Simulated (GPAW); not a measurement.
# Si K-edge XANES of YSi2 (P6/mmm)

What does one-electron theory with a core hole give for the Si K edge of YSi2 (P6/mmm)?

Calculated with GPAW 26.7.0; X-ray absorption from dipole matrix elements to empty bands, plane-wave PAW LDA.

This is a report of a sequence of runs, with most program output left out.

## Step 1: Set-up

It takes space group P6/mmm (No. 191, hexagonal). The conventional cell has a = 3.850 Å, b = 3.850 Å, c = 4.140 Å, α = 90.00°, β = 90.00°, γ = 120.00°. Nearest to Y lie 12 Si at 3.04 Å. Nearest to Si lie 3 Si at 2.22 Å and 6 Y at 3.04 Å. Farther neighbours are not listed.

## Step 2: The field without a hole

The ground state comes first: it tells whether the system has a gap, which decides how the excited electron is treated.

The input, scf.py:

```python
import numpy as np
from ase import Atoms
from ase.parallel import parprint, paropen
from gpaw import GPAW, PW, FermiDirac, Mixer, MixerDif, setup_paths
from gpaw.test import gen
setup_paths.insert(0, '.')
gen('Si', name='nch1s', xcname='LDA', corehole=(1, 0, 0), write_xml=True)
from gpaw.mpi import world
world.barrier()

atoms = Atoms('YSi2',
    cell=[[3.85, 0, 0],
     [-1.925, 3.3341978, 0],
     [0, 0, 4.14]],
    scaled_positions=[[0, 0, 0],
     [0.66666667, 0.33333333, 0.5],
     [0.33333333, 0.66666667, 0.5]],
    pbc=True)
atoms.calc = calc = GPAW(legacy_gpaw=True, mode=PW(430, force_complex_dtype=True), xc='LDA', setups={1: 'nch1s'},
    kpts={'size': (7, 7, 6), 'gamma': True}, occupations=FermiDirac(0.05),
    charge=0, mixer=Mixer(0.1, 5, 50), maxiter=150,
    convergence={'density': 0.0001, 'eigenstates': 1e-6}, txt='scf.txt')
energy = atoms.get_potential_energy() + calc.get_reference_energy()
ef = calc.get_fermi_level()
out = dict(energy=energy, fermi=ef, forces=atoms.get_forces().tolist())
parprint(f'all-electron energy {energy:.4f} eV, Fermi level {ef:.4f} eV')
ev = np.array([[calc.get_eigenvalues(k, s) for k in range(len(calc.get_ibz_k_points()))] for s in range(calc.get_number_of_spins())])
out['homo'], out['lumo'], out['counts'] = ev[ev < ef].max(), ev[ev > ef].min(), sorted(set((ev < ef).sum((0, 2)).tolist()))
out['filled'] = (ev[:, 0] < ef).sum(1).tolist()
import json
with paropen('out.json', 'w') as f:
    json.dump(out, f)
```

Launch:

```bash
$ OMP_NUM_THREADS=1 mpirun -n 4 gpaw python scf.py
```

Run time: 6.8 s. Hardware: 4 MPI ranks of Arm Neoverse V1, shared host; peak memory 0.17 GiB.

The mesh shows no gap, so the system is treated as a metal and the core electron is put at the Fermi level (neutral cell).

## Step 3: Spectrum without a core hole, Si atom 2

Without a hole the spectrum is the empty density of states of the right symmetry on the absorber, weighted by matrix elements. It needs only the small cell and serves as the baseline. The data set with a hole of occupation 0 only carries the core orbital.

The absorber has 3 Si at 2.22 Å (trigonal planar, site symmetry -6m2).

The input, xas.py:

```python
import numpy as np
from ase import Atoms
from ase.parallel import parprint, paropen
from gpaw import GPAW, PW, FermiDirac, Mixer, MixerDif, setup_paths
from gpaw.test import gen
setup_paths.insert(0, '.')
gen('Si', name='nch1s', xcname='LDA', corehole=(1, 0, 0), write_xml=True)
from gpaw.mpi import world
world.barrier()

atoms = Atoms('YSi2',
    cell=[[3.85, 0, 0],
     [-1.925, 3.3341978, 0],
     [0, 0, 4.14]],
    scaled_positions=[[0, 0, 0],
     [0.66666667, 0.33333333, 0.5],
     [0.33333333, 0.66666667, 0.5]],
    pbc=True)
atoms.calc = calc = GPAW(legacy_gpaw=True, mode=PW(430, force_complex_dtype=True), xc='LDA', setups={1: 'nch1s'},
    kpts={'size': (10, 10, 8), 'gamma': True}, occupations=FermiDirac(0.1),
    charge=0, mixer=Mixer(0.1, 5, 50), maxiter=150,
    convergence={'density': 0.0001, 'eigenstates': 1e-6}, txt='scf.txt')
energy = atoms.get_potential_energy() + calc.get_reference_energy()
ef = calc.get_fermi_level()
out = dict(energy=energy, fermi=ef, forces=atoms.get_forces().tolist())
parprint(f'all-electron energy {energy:.4f} eV, Fermi level {ef:.4f} eV')
ev = np.array([[calc.get_eigenvalues(k, s) for k in range(len(calc.get_ibz_k_points()))] for s in range(calc.get_number_of_spins())])
out['homo'], out['lumo'], out['counts'] = ev[ev < ef].max(), ev[ev > ef].min(), sorted(set((ev < ef).sum((0, 2)).tolist()))
out['filled'] = (ev[:, 0] < ef).sum(1).tolist()

from ase.units import Ha
from gpaw.xas import dipole_matrix_elements
nb = int(calc.get_number_of_electrons() / 2) + 40
top = nb
nscf = calc.fixed_density(kpts={'size': (8, 8, 7), 'gamma': True},
    convergence={'eigenstates': 1.0}, txt='nscf.txt')
nscf.diagonalize_full_hamiltonian(nbands=nb)
cell = atoms.cell.array
ops = [cell.T @ U.T @ np.linalg.inv(cell.T) for U in nscf.wfs.kd.symmetry.op_scc]
E = np.arange(-25, 34, 0.1)
fwhm = np.interp(E, [4, 25], [0.9, 3.5])
Y, X, zero, highest = 0, 0, 1e9, 1e9
for spin in range(nscf.get_number_of_spins()):
    wfs = nscf.wfs
    mine = wfs.bd.get_slice()  # this rank's bands
    A = dipole_matrix_elements(wfs.setups[1])
    eps = np.zeros((wfs.kd.nibzkpts, nb))
    d = np.zeros((3, A.shape[1], wfs.kd.nibzkpts, nb), complex)
    for kpt in wfs.kpt_u:
        if kpt.s == spin and 1 in kpt.P_ani:
            eps[kpt.k, mine] = kpt.eps_n * Ha
            d[:, :, kpt.k, mine] = (kpt.weight * wfs.nspins / 2) ** 0.5 * np.inner(A, kpt.P_ani[1])
    world.sum(eps)
    world.sum(d)
    T = np.einsum('amkn,bmkn->abkn', d, d.conj()).real
    T = sum(np.einsum('ai,ijkn,bj->abkn', R, T, R) for R in ops) / len(ops)
    empty = eps > ef
    zero, highest = min(zero, eps[empty].min()), min(highest, eps[:, top - 1].min())
    lines = [(eps, T, empty)] if spin == 0 else lines + [(eps, T, empty)]
for eps, T, empty in lines:
    f = np.einsum('aakn->akn', T).reshape(3, -1)
    x = eps.ravel() - zero
    w = np.interp(x, E, fwhm) / 2.35482
    g = np.exp(-0.5 * ((E[:, None] - x) / w) ** 2) / (w * (2 * np.pi) ** 0.5)
    Y = Y + (f * empty.ravel()) @ g.T
    X = X + (f * ~empty.ravel()) @ g.T
out.update(E=E.round(2).tolist(), xas=Y.tolist(), xes=X.tolist(), zero=zero, valid=highest - zero, nk=len(eps), nb=nb)
for i in range(0, len(E), 10):
    parprint(f'{E[i]:7.2f}', *(f'{v:10.3e}' for v in Y[:, i]))
import json
with paropen('out.json', 'w') as f:
    json.dump(out, f)
```

Launch:

```bash
$ OMP_NUM_THREADS=1 mpirun -n 4 gpaw python xas.py
```

Wall time 91 s (4 MPI ranks); peak memory 0.34 GiB; 6.1 min of CPU time.

The Si K spectrum, Si atom 2, no core hole (energy from the lowest empty level; intensity scaled to a mean of 1 over the first 20 eV; polarised curves are means over the symmetry-equivalent atoms):

```tsv
E (eV)	isotropic	ε ⊥ c	ε ∥ c
-2.0	0.00	0.00	0.00
-1.5	0.00	0.00	0.00
-1.0	0.00	0.00	0.00
-0.5	0.08	0.08	0.08
0.0	0.38	0.42	0.32
0.5	0.58	0.64	0.47
1.0	0.55	0.59	0.47
1.5	0.64	0.74	0.45
2.0	0.71	0.84	0.46
2.5	0.68	0.76	0.52
3.0	0.68	0.78	0.49
3.5	0.87	1.03	0.56
4.0	1.02	1.16	0.75
4.5	1.04	0.93	1.26
5.0	1.07	0.75	1.72
5.5	1.13	0.82	1.75
6.0	1.29	1.12	1.62
6.5	1.44	1.39	1.53
7.0	1.38	1.29	1.58
7.5	1.30	1.09	1.74
8.0	1.28	1.02	1.79
8.5	1.19	0.96	1.65
9.0	1.11	0.93	1.49
9.5	1.14	1.00	1.43
10.0	1.21	1.12	1.40
10.5	1.24	1.18	1.36
11.0	1.20	1.22	1.18
11.5	1.16	1.29	0.91
12.0	1.17	1.39	0.72
12.5	1.18	1.43	0.67
13.0	1.13	1.34	0.69
13.5	1.02	1.17	0.74
14.0	0.93	1.01	0.78
14.5	0.90	0.95	0.81
15.0	0.93	0.99	0.81
15.5	0.97	1.06	0.78
16.0	0.98	1.10	0.75
16.5	0.96	1.08	0.73
17.0	0.92	1.01	0.74
17.5	0.88	0.94	0.76
18.0	0.86	0.90	0.78
18.5	0.85	0.87	0.80
19.0	0.84	0.85	0.82
19.5	0.83	0.83	0.84
20.0	0.82	0.80	0.86
20.5	0.82	0.78	0.89
21.0	0.83	0.77	0.94
21.5	0.86	0.78	1.01
22.0	0.91	0.82	1.09
22.5	0.97	0.89	1.14
23.0	1.05	0.99	1.17
23.5	1.13	1.11	1.17
24.0	1.22	1.26	1.15
24.5	1.30	1.40	1.10
25.0	1.36	1.52	1.05
25.5	1.40	1.59	1.01
26.0	1.40	1.61	0.97
26.5	1.37	1.58	0.94
27.0	1.32	1.51	0.93
27.5	1.26	1.42	0.93
28.0	1.20	1.33	0.94
28.5	1.14	1.24	0.95
29.0	1.08	1.15	0.95
29.5	1.02	1.06	0.94
30.0	0.96	0.98	0.92
30.5	0.90	0.90	0.88
31.0	0.84	0.85	0.84
31.5	0.80	0.80	0.79
32.0	0.77	0.77	0.75
```

Main maxima below 24 eV (height): 0.5 eV (0.58), 2.1 eV (0.71), 6.6 eV (1.44), 10.5 eV (1.24) and 16.0 eV (0.98). A K edge sees empty p states on the absorber.

The same matrix elements for filled bands give the Si K emission of Si atom 2 (ground-state approximation; energy from the lowest empty level, largest value 1):

```tsv
E (eV)	emission
-24.00	0.00
-23.25	0.00
-22.50	0.01
-21.75	0.00
-21.00	0.00
-20.25	0.00
-19.50	0.00
-18.75	0.00
-18.00	0.00
-17.25	0.00
-16.50	0.00
-15.75	0.00
-15.00	0.00
-14.25	0.00
-13.50	0.00
-12.75	0.00
-12.00	0.02
-11.25	0.05
-10.50	0.08
-9.75	0.05
-9.00	0.11
-8.25	0.20
-7.50	0.15
-6.75	0.17
-6.00	0.38
-5.25	0.75
-4.50	0.90
-3.75	0.99
-3.00	0.68
-2.25	0.30
-1.50	0.24
-0.75	0.24
0.00	0.20
0.75	0.01
1.50	0.00
2.25	0.00
3.00	0.00
```

Emission maxima: -3.8 eV (1.00) and -0.4 eV (0.28).

## Step 4: Supercell without a hole, the energy reference

The photon energy needs a difference of total energies, so the cell and mesh of the coming hole run are first run without a hole.

scf.py, as its differences from that of step 2:

```diff
@@ -10,12 +10,27 @@
 
-atoms = Atoms('YSi2',
-    cell=[[3.85, 0, 0],
-     [-1.925, 3.3341978, 0],
-     [0, 0, 4.14]],
+atoms = Atoms('Y6Si12',
+    cell=[[5.775, -3.3341978, 0],
+     [-5.775, -3.3341978, 0],
+     [0, 0, -8.28]],
     scaled_positions=[[0, 0, 0],
+     [0.66666667, 0.33333333, 0],
+     [0, 0, 0.5],
+     [0.33333333, 0.66666667, 0],
      [0.66666667, 0.33333333, 0.5],
-     [0.33333333, 0.66666667, 0.5]],
+     [0.33333333, 0.66666667, 0.5],
+     [0, 0.66666667, 0.75],
+     [0.66666667, 0, 0.75],
+     [0, 0.66666667, 0.25],
+     [0.33333333, 0.33333333, 0.75],
+     [0.66666667, 0, 0.25],
+     [0.33333333, 0.33333333, 0.25],
+     [0.66666667, 0.66666667, 0.75],
+     [0.33333333, 0, 0.75],
+     [0.66666667, 0.66666667, 0.25],
+     [0, 0.33333333, 0.75],
+     [0.33333333, 0, 0.25],
+     [0, 0.33333333, 0.25]],
     pbc=True)
-atoms.calc = calc = GPAW(legacy_gpaw=True, mode=PW(430, force_complex_dtype=True), xc='LDA', setups={1: 'nch1s'},
-    kpts={'size': (7, 7, 6), 'gamma': True}, occupations=FermiDirac(0.05),
+atoms.calc = calc = GPAW(legacy_gpaw=True, mode=PW(430, force_complex_dtype=True), xc='LDA', setups={6: 'nch1s'},
+    kpts={'size': (4, 4, 3), 'gamma': True}, occupations=FermiDirac(0.1),
     charge=0, mixer=Mixer(0.1, 5, 50), maxiter=150,
```

Launch:

```bash
$ OMP_NUM_THREADS=1 mpirun -n 4 gpaw python scf.py
```

Run time: 82 s. Hardware: 4 MPI ranks; peak memory 0.38 GiB; 5.4 min of CPU time.

Reference energy: -646344.664 eV with the cores included.

## Step 5: Spectrum with XCH, Si atom 2

The holes are 6.7 Å apart. In GPAW the data set carries the hole's charge, so charge=0 means a charged cell and charge=-1 a neutral one. The excited electron is kept in the cell, where it fills the lowest empty states and screens the hole. After the field has converged, empty bands are computed with the density fixed and the dipole matrix elements are summed.

xas.py, as its differences from that of step 3:

```diff
@@ -6,3 +6,3 @@
 setup_paths.insert(0, '.')
-gen('Si', name='nch1s', xcname='LDA', corehole=(1, 0, 0), write_xml=True)
+gen('Si', name='fch1s', xcname='LDA', corehole=(1, 0, 1), write_xml=True)
 from gpaw.mpi import world
@@ -10,13 +10,28 @@
 
-atoms = Atoms('YSi2',
-    cell=[[3.85, 0, 0],
-     [-1.925, 3.3341978, 0],
-     [0, 0, 4.14]],
+atoms = Atoms('Y6Si12',
+    cell=[[5.775, -3.3341978, 0],
+     [-5.775, -3.3341978, 0],
+     [0, 0, -8.28]],
     scaled_positions=[[0, 0, 0],
+     [0.66666667, 0.33333333, 0],
+     [0, 0, 0.5],
+     [0.33333333, 0.66666667, 0],
      [0.66666667, 0.33333333, 0.5],
-     [0.33333333, 0.66666667, 0.5]],
+     [0.33333333, 0.66666667, 0.5],
+     [0, 0.66666667, 0.75],
+     [0.66666667, 0, 0.75],
+     [0, 0.66666667, 0.25],
+     [0.33333333, 0.33333333, 0.75],
+     [0.66666667, 0, 0.25],
+     [0.33333333, 0.33333333, 0.25],
+     [0.66666667, 0.66666667, 0.75],
+     [0.33333333, 0, 0.75],
+     [0.66666667, 0.66666667, 0.25],
+     [0, 0.33333333, 0.75],
+     [0.33333333, 0, 0.25],
+     [0, 0.33333333, 0.25]],
     pbc=True)
-atoms.calc = calc = GPAW(legacy_gpaw=True, mode=PW(430, force_complex_dtype=True), xc='LDA', setups={1: 'nch1s'},
-    kpts={'size': (10, 10, 8), 'gamma': True}, occupations=FermiDirac(0.1),
-    charge=0, mixer=Mixer(0.1, 5, 50), maxiter=150,
+atoms.calc = calc = GPAW(legacy_gpaw=True, mode=PW(430, force_complex_dtype=True), xc='LDA', setups={6: 'fch1s'},
+    kpts={'size': (4, 4, 3), 'gamma': True}, occupations=FermiDirac(0.1),
+    charge=-1, mixer=Mixer(0.1, 5, 50), maxiter=150,
     convergence={'density': 0.0001, 'eigenstates': 1e-6}, txt='scf.txt')
@@ -32,10 +47,9 @@
 from gpaw.xas import dipole_matrix_elements
-nb = int(calc.get_number_of_electrons() / 2) + 40
-top = nb
-nscf = calc.fixed_density(kpts={'size': (8, 8, 7), 'gamma': True},
-    convergence={'eigenstates': 1.0}, txt='nscf.txt')
-nscf.diagonalize_full_hamiltonian(nbands=nb)
+nb = int(calc.get_number_of_electrons() / 2) + 222
+top, nb = nb, nb + 8 + nb // 12
+nscf = calc.fixed_density(kpts={'size': (5, 5, 4), 'gamma': True}, nbands=nb,
+    convergence={'bands': top, 'eigenstates': 5e-3}, maxiter=60, txt='nscf.txt')
 cell = atoms.cell.array
 ops = [cell.T @ U.T @ np.linalg.inv(cell.T) for U in nscf.wfs.kd.symmetry.op_scc]
-E = np.arange(-25, 34, 0.1)
+E = np.arange(-6, 34, 0.1)
 fwhm = np.interp(E, [4, 25], [0.9, 3.5])
@@ -45,3 +59,3 @@
     mine = wfs.bd.get_slice()  # this rank's bands
-    A = dipole_matrix_elements(wfs.setups[1])
+    A = dipole_matrix_elements(wfs.setups[6])
     eps = np.zeros((wfs.kd.nibzkpts, nb))
@@ -49,5 +63,5 @@
     for kpt in wfs.kpt_u:
-        if kpt.s == spin and 1 in kpt.P_ani:
+        if kpt.s == spin and 6 in kpt.P_ani:
             eps[kpt.k, mine] = kpt.eps_n * Ha
-            d[:, :, kpt.k, mine] = (kpt.weight * wfs.nspins / 2) ** 0.5 * np.inner(A, kpt.P_ani[1])
+            d[:, :, kpt.k, mine] = (kpt.weight * wfs.nspins / 2) ** 0.5 * np.inner(A, kpt.P_ani[6])
     world.sum(eps)
```

Launch:

```bash
$ OMP_NUM_THREADS=1 mpirun -n 4 gpaw python xas.py
```

The job ended after 12 min (4 MPI ranks; peak memory 1.1 GiB; 49 min of CPU time).

The Si K spectrum, Si atom 2, excited-electron core hole (neutral cell) (energy from the lowest empty level; intensity scaled to a mean of 1 over the first 20 eV; polarised curves are means over the symmetry-equivalent atoms):

```tsv
E (eV)	isotropic	ε ⊥ c	ε ∥ c
-2.0	0.00	0.00	0.00
-1.4	0.00	0.00	0.00
-0.8	0.01	0.02	0.01
-0.2	0.25	0.27	0.20
0.4	0.68	0.80	0.45
1.0	0.76	0.90	0.48
1.6	0.84	0.94	0.64
2.2	1.01	1.17	0.69
2.8	1.08	1.23	0.80
3.4	1.24	1.26	1.20
4.0	1.44	1.18	1.96
4.6	1.46	1.01	2.36
5.2	1.46	1.13	2.13
5.8	1.37	1.30	1.53
6.4	1.40	1.44	1.32
7.0	1.36	1.32	1.45
7.6	1.16	1.09	1.30
8.2	1.02	0.94	1.18
8.8	0.99	0.93	1.11
9.4	1.01	1.03	0.99
10.0	1.09	1.18	0.92
10.6	1.15	1.34	0.76
11.2	1.10	1.36	0.58
11.8	0.97	1.22	0.49
12.4	0.87	1.05	0.51
13.0	0.83	0.95	0.60
13.6	0.83	0.90	0.68
14.2	0.82	0.88	0.71
14.8	0.82	0.88	0.70
15.4	0.82	0.89	0.68
16.0	0.82	0.88	0.68
16.6	0.80	0.86	0.69
17.2	0.79	0.82	0.71
17.8	0.77	0.78	0.75
18.4	0.76	0.75	0.79
19.0	0.76	0.73	0.82
19.6	0.77	0.73	0.85
20.2	0.80	0.75	0.89
20.8	0.85	0.80	0.96
21.4	0.93	0.88	1.03
22.0	1.02	0.99	1.08
22.6	1.11	1.13	1.08
23.2	1.18	1.25	1.04
23.8	1.22	1.34	0.97
24.4	1.22	1.37	0.90
25.0	1.17	1.34	0.83
25.6	1.10	1.26	0.79
26.2	1.02	1.14	0.77
26.8	0.94	1.03	0.77
27.4	0.87	0.92	0.78
28.0	0.81	0.82	0.79
28.6	0.76	0.74	0.79
29.2	0.71	0.68	0.77
29.8	0.66	0.62	0.74
30.4	0.63	0.59	0.71
```

Main maxima below 24 eV (height): 5.0 eV (1.47), 6.6 eV (1.41) and 10.6 eV (1.15). 

The total-energy difference is 1843.29 eV. One term is added: -14.86 eV, since the hole is spin-paired here and a spin-polarised one costs that much less in the free atom (computed apart). The photon energy is then 1828.43 eV. The tabulated edge of the element is 1839 eV. The functional leaves an error in such absolute values: in the free atom LDA prices this hole 7.8 eV below PBE (computed apart), and PBE is itself good to a few eV.

## Step 6: Supercell without a hole, the energy reference

The cell and mesh change for the next run, so it gets a reference energy of its own.

The input, scf.py:

```python
import numpy as np
from ase import Atoms
from ase.parallel import parprint, paropen
from gpaw import GPAW, PW, FermiDirac, Mixer, MixerDif, setup_paths
from gpaw.test import gen
setup_paths.insert(0, '.')
gen('Si', name='nch1s', xcname='LDA', corehole=(1, 0, 0), write_xml=True)
from gpaw.mpi import world
world.barrier()

atoms = Atoms('Y3Si6',
    cell=[[-3.85, 0, -4.14],
     [1.925, 3.3341978, -4.14],
     [1.925, -3.3341978, -4.14]],
    scaled_positions=[[0, 0, 0],
     [0.33333333, 0.33333333, 0.33333333],
     [0.66666667, 0.66666667, 0.66666667],
     [0.5, 0.16666667, 0.83333333],
     [0.83333333, 0.5, 0.16666667],
     [0.16666667, 0.83333333, 0.5],
     [0.83333333, 0.16666667, 0.5],
     [0.16666667, 0.5, 0.83333333],
     [0.5, 0.83333333, 0.16666667]],
    pbc=True)
atoms.calc = calc = GPAW(legacy_gpaw=True, mode=PW(430, force_complex_dtype=True), xc='LDA', setups={3: 'nch1s'},
    kpts={'size': (4, 4, 4), 'gamma': True}, occupations=FermiDirac(0.1),
    charge=0, mixer=Mixer(0.1, 5, 50), maxiter=150,
    convergence={'density': 0.0001, 'eigenstates': 1e-6}, txt='scf.txt')
energy = atoms.get_potential_energy() + calc.get_reference_energy()
ef = calc.get_fermi_level()
out = dict(energy=energy, fermi=ef, forces=atoms.get_forces().tolist())
parprint(f'all-electron energy {energy:.4f} eV, Fermi level {ef:.4f} eV')
ev = np.array([[calc.get_eigenvalues(k, s) for k in range(len(calc.get_ibz_k_points()))] for s in range(calc.get_number_of_spins())])
out['homo'], out['lumo'], out['counts'] = ev[ev < ef].max(), ev[ev > ef].min(), sorted(set((ev < ef).sum((0, 2)).tolist()))
out['filled'] = (ev[:, 0] < ef).sum(1).tolist()
import json
with paropen('out.json', 'w') as f:
    json.dump(out, f)
```

Launch:

```bash
$ OMP_NUM_THREADS=1 mpirun -n 4 gpaw python scf.py
```

Run time: 19 s. Hardware: 4 MPI ranks; peak memory 0.24 GiB; 74 s of CPU time.

Reference energy: -323172.260 eV with the cores included.

[end of part 1 of 2]

[Logs are printed without paths, hosts, clocks, repeated set-up lines and the standing remarks that a program may print on its own settings, such as how far it seeks lower states.]

[Hosts, paths, dates, database ids (printed as entryN), source tags and the programs' standing remarks are cut or masked in the printed files.]

[Lists of maxima count a maximum above −3 eV only where it reaches 4 % of the highest in the window and stands out from its surroundings by 2 % of it (1.5 % where it reaches 55 %); shoulders and weaker maxima are passed over, and of the rest the first, up to two pre-edge ones and the few strongest are named.]
